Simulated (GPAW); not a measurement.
# Quasiparticle gap of NiSe2 (1T monolayer) in GPAW

Aim: the G0W0 gap of NiSe2 (1T monolayer) on LDA, step by step.

Program: GPAW 26.7.0. Level of theory: LDA and many-body steps on it, plane waves. Results are calculated unless marked as measured.

Most raw output is cut from this account.

**1. Starting point**

The cell holds 3 atoms: 1 Ni and 2 Se. Its edges and angles: a = 3.620 Å, b = 3.620 Å, c = 13.900 Å, α = 90.0°, β = 90.0°, γ = 120.0°. Vacuum lies along c.

As a file:

```cif
data_structure
_symmetry_space_group_name_H-M 'P 1'
_symmetry_Int_Tables_number 1
_cell_length_a 3.6198
_cell_length_b 3.6198
_cell_length_c 13.9000
_cell_angle_alpha 90.000
_cell_angle_beta 90.000
_cell_angle_gamma 120.000
_cell_volume 157.73
loop_
_atom_site_label
_atom_site_type_symbol
_atom_site_fract_x
_atom_site_fract_y
_atom_site_fract_z
_atom_site_occupancy
Ni1 Ni 0.00000 0.00000 0.50000 1
Se2 Se 0.33333 0.66667 0.60582 1
Se3 Se 0.66667 0.33333 0.39418 1
```

The start is a generated structure, not a measured one.

**2. Relaxation**

This step: GPAW 26.7.0; DFT, LDA, plane waves, PAW.

A relaxation at this level of theory: leftover forces would pass straight into the levels.

The input, run.py:

```python
import json
import numpy as np
from gpaw.mpi import world
from ase import Atoms
from ase.constraints import FixSymmetry
from ase.filters import FrechetCellFilter
from ase.optimize import BFGS
from gpaw import GPAW, PW, FermiDirac

atoms = Atoms(['Ni', 'Se', 'Se'],
    cell=[[3.6198185600, 0.0000000000, 0.0000000000],
      [-1.8099092800, 3.1348548301, 0.0000000000],
      [0.0000000000, 0.0000000000, 13.9000000000]],
    scaled_positions=[[0.0000000000, 0.0000000000, 0.5000000000],
      [0.3333333333, 0.6666666667, 0.6058179809],
      [0.6666666667, 0.3333333333, 0.3941820191]],
    pbc=(True, True, False))
atoms.set_constraint(FixSymmetry(atoms))
atoms.calc = GPAW(mode=PW(700),
    xc='LDA',
    kpts={'size': (9, 9, 1), 'gamma': True},
    occupations=FermiDirac(0.02),
    convergence={'density': 1e-5},
    txt='relax.txt')
steps = []
opt = BFGS(FrechetCellFilter(atoms, mask=[1, 1, 0, 0, 0, 1]), logfile='bfgs.log')
opt.attach(lambda: steps.append([atoms.get_potential_energy(), atoms.cell[:], atoms.positions.copy(), atoms.get_forces()]))
converged = opt.run(fmax=0.03, steps=50)
res = {'converged': bool(converged), 'steps': steps, 'cell': atoms.cell[:], 'frac': atoms.get_scaled_positions()}

if world.rank == 0:
    with open('result.json', 'w') as f:
        json.dump(res, f, default=lambda x: x.tolist())
```

Launch:

```bash
$ mpirun -n 8 gpaw python run.py
```

The job ended after 94 s (8 MPI ranks of Arm Neoverse V1, shared host; peak memory 1.9 GiB).

Step by step:

| step | energy less that of the first step (eV) | largest force (eV/Å) |
| --- | --- | --- |
| 1 | 0.0000 | 2.3031 |
| 2 | -0.2854 | 2.0850 |
| 3 | -1.0116 | 0.4703 |
| 4 | -1.0459 | 0.3930 |
| 5 | -1.0539 | 0.1794 |
| 6 | -1.0559 | 0.1238 |
| 7 | -1.0614 | 0.0467 |
| 8 | -1.0655 | 0.0509 |
| 9 | -1.0696 | 0.0891 |
| 10 | -1.0710 | 0.0013 |

The atoms that moved most (Å):

| atom | dx | dy | dz | length |
| --- | --- | --- | --- | --- |
| Se3 | 0.000 | 0.000 | 0.252 | 0.252 |
| Se2 | 0.000 | 0.000 | -0.252 | 0.252 |

Final coordinates:

```xyz
3
Lattice="3.4513 0.0000 0.0000 -1.7257 2.9889 0.0000 0.0000 0.0000 13.9000" Properties=species:S:1:pos:R:3
Ni    0.0000    0.0000    6.9500
Se    0.0000    1.9926    8.1692
Se    1.7257    0.9963    5.7308
```

**3. Ground state**

The ground-state density comes first.

The input, run.py:

```python
import json
import numpy as np
from gpaw.mpi import world
from ase import Atoms
from gpaw import GPAW, PW, FermiDirac

atoms = Atoms(['Ni', 'Se', 'Se'],
    cell=[[3.4513078424, 0.0000000000, 0.0000000000],
      [-1.7256539212, 2.9889202678, 0.0000000000],
      [0.0000000000, 0.0000000000, 13.9000000000]],
    scaled_positions=[[0.0000000000, 0.0000000000, 0.5000000000],
      [0.3333333333, 0.6666666667, 0.5877119559],
      [0.6666666667, 0.3333333333, 0.4122880441]],
    pbc=(True, True, False))
calc = GPAW(mode=PW(600),
    xc='LDA',
    kpts={'size': (12, 12, 1), 'gamma': True},
    occupations=FermiDirac(0.001),
    nbands=-7,
    convergence={'density': 1e-6, 'bands': -3},
    maxiter=100,
    txt='gs.txt')
atoms.calc = calc
res = {'energy': atoms.get_potential_energy()}
kpts = calc.get_ibz_k_points()
res['kpts'] = kpts
res['eigenvalues'] = [calc.get_eigenvalues(kpt=k) for k in range(len(kpts))]
res['n_electrons'] = calc.get_number_of_electrons()
calc.write('gs.gpw')

if world.rank == 0:
    with open('result.json', 'w') as f:
        json.dump(res, f, default=lambda x: x.tolist())
```

Launch:

```bash
$ mpirun -n 8 gpaw python run.py
```

Elapsed: 16 s, on 8 MPI ranks; peak memory 1.4 GiB; 1.7 min of CPU time.

This step gave:

```
total energy               : -17.40 eV
gap                        : 0.1216 eV
k of the valence top       : 0, 0, 0
k of the conduction bottom : 0.5, 0.25, 0
least direct gap           : 0.8798 eV
```

The gap is indirect, with the least direct gap 0.76 eV higher.

**4. Empty states on the mesh, 9×9×1 mesh, 242 bands**

The sums over transitions need many empty states on a uniform mesh; this step solves for them.

The input, run.py:

```python
import json
import numpy as np
from gpaw.mpi import world
from gpaw import GPAW

calc = GPAW('gs.gpw').fixed_density(kpts={'size': (9, 9, 1), 'gamma': True},
    nbands=282,
    convergence={'bands': 242},
    txt='nscf.txt')
calc.write('full.gpw', mode='all')
res = {}
kpts = calc.get_ibz_k_points()
res['kpts'] = kpts
res['eigenvalues'] = [calc.get_eigenvalues(kpt=k) for k in range(len(kpts))]
res['n_electrons'] = calc.get_number_of_electrons()

if world.rank == 0:
    with open('result.json', 'w') as f:
        json.dump(res, f, default=lambda x: x.tolist())
```

Launch:

```bash
$ mpirun -n 8 gpaw python run.py
```

The job ended after 2.5 min (8 MPI ranks; peak memory 1.9 GiB).

This step gave:

```yaml
gap: 0.1093 eV
k_of_the_valence_top: 0, 0, 0
k_of_the_conduction_bottom: 0.2222, 0, 0
least_direct_gap: 0.7483 eV
k_points_computed: 12
lowest_point_of_the_top_converged_band_above_the_valence_top: 75.1966 eV
```

On this mesh the gap is 0.109 eV.

**5. Screening and self-energy, 9×9×1 mesh, 108 bands, screening to 48 eV**

Now the one-shot GW correction: screening in the RPA, then the self-energy of the levels asked for.

This step: G0W0 on LDA, plane waves, PAW.

The input, run.py:

```python
import json
import numpy as np
from gpaw.mpi import world
from gpaw.response.g0w0 import G0W0

gw = G0W0('full.gpw',
    filename='gw',
    kpts=[0, 3],
    bands=(12, 16),
    ecut=48,
    nbands=108,
    truncation='2D',
    integrate_gamma='sphere',
    q0_correction=True,
    frequencies={'type': 'nonlinear', 'domega0': 0.15, 'omega2': 15.0},
    eta=0.1,
    nblocksmax=True)
gw.calculate()
res = {mode: {k: v for k, v in r.items() if k != 'sigma_eskwn'}
       for mode, r in gw.all_results.items()}

if world.rank == 0:
    with open('result.json', 'w') as f:
        json.dump(res, f, default=lambda x: x.tolist())
```

Launch:

```bash
$ mpirun -n 8 gpaw python run.py
```

Wall time 4.5 min (8 MPI ranks); peak memory 3.5 GiB; 31 min of CPU time.

Numbers from this step:

| Item | Value |
| --- | --- |
| G0W0 gap on the points computed | 0.7312 eV |
| least direct G0W0 gap on the computed points | 1.457 eV |
| Z at the valence top | 0.6748 |
| Z at the conduction bottom | 0.6427 |
| starting gap on the mesh | 0.1093 eV |
| k of the valence top | 0, 0, 0 |
| k of the conduction bottom | 0.2222, 0, 0 |

The gap on the mesh goes from 0.11 eV to 0.73 eV, a correction of +0.62 eV.

Limits: finite bands, cutoff and mesh; no spin polarisation; d states lean on the start; no spin-orbit coupling. v1 is the top filled band, c1 the lowest empty one. The levels before and after the correction (eV, zero at the valence-band top of each column):

|  | conduction bottom | valence top |
| --- | --- | --- |
| Kohn-Sham | 0.11 | 0.00 |
| G0W0 | 0.73 | 0.00 |

|  | level | energy (eV) |
| --- | --- | --- |
| Kohn-Sham | Γ v2-v1 | 0.000 |
| Kohn-Sham | Γ c1-c2 | 1.721 |
| Kohn-Sham | (0.222 0 0) v2 | -0.827 |
| Kohn-Sham | (0.222 0 0) v1 | -0.639 |
| Kohn-Sham | (0.222 0 0) c1 | 0.109 |
| Kohn-Sham | (0.222 0 0) c2 | 1.536 |
| G0W0 | Γ v2-v1 | 0.000 |
| G0W0 | Γ c1-c2 | 2.410 |
| G0W0 | (0.222 0 0) v2 | -0.925 |
| G0W0 | (0.222 0 0) v1 | -0.726 |
| G0W0 | (0.222 0 0) c1 | 0.731 |
| G0W0 | (0.222 0 0) c2 | 2.238 |

**6. Where the time went**

Times are wall times on 8 MPI ranks of Arm Neoverse V1, shared host, good to a factor of about two.

| step | time | share | memory (GiB) |
| --- | --- | --- | --- |
| relaxation | 94 s | 18 % | 1.9 |
| ground state | 16 s | 3 % | 1.4 |
| empty states on the mesh | 2.5 min | 28 % | 1.9 |
| screening and self-energy | 4.5 min | 51 % | 3.5 |

**7. Summary of results**

* LDA gap: 0.12 eV, indirect
* G0W0 gap on the mesh: 0.73 eV
* GW settings: 9×9×1 mesh, 108 bands, screening to 48 eV, full frequency, Hilbert transform
* known limits: not at the basis limit; no spin polarisation; d states lean on the start; no spin-orbit coupling

G0W0 moves the gap on the mesh from 0.11 eV to 0.73 eV (+0.62 eV), with Z of 0.67 and 0.64 at the edges. Only 2 of the mesh's irreducible points were corrected, so a valley elsewhere could overtake. The dearest step here is «screening and self-energy». Bands and cutoff are finite, so the gap is not at the basis limit. The miss can reach some tenths of an eV and take either sign; the mesh is an error of its own. These stock PAW sets were not made for GW; the filled d or f shell of Se lies in the frozen core, which bears on start and correction. In the G0W0 run levels were corrected at 2 k points alone, so a gap called «on the mesh» is the least over those, and an edge elsewhere would be missed. The runs have no spin polarisation. For a closed low-spin shell that is the natural state; where a d or f shell is open it is a constraint, and the gap is then not the crystal's own. With d states at the gap, one-shot GW leans hard on its start. The many-body steps are scalar-relativistic: spin-orbit coupling is not in them.

[Paths, hosts, dates, memory and timing lines, banners, echoed tables and standing remarks are left out of the program output.]

[Logs are printed without paths, hosts, clocks, repeated set-up lines and the standing remarks that a program may print on its own settings, such as how far it seeks lower states.]

[Runs of the session that timed out or met a known fault of the program may be left out.]

[Hosts, paths, dates, database ids (printed as entryN), source tags and the programs' standing remarks are cut or masked in the printed files.]
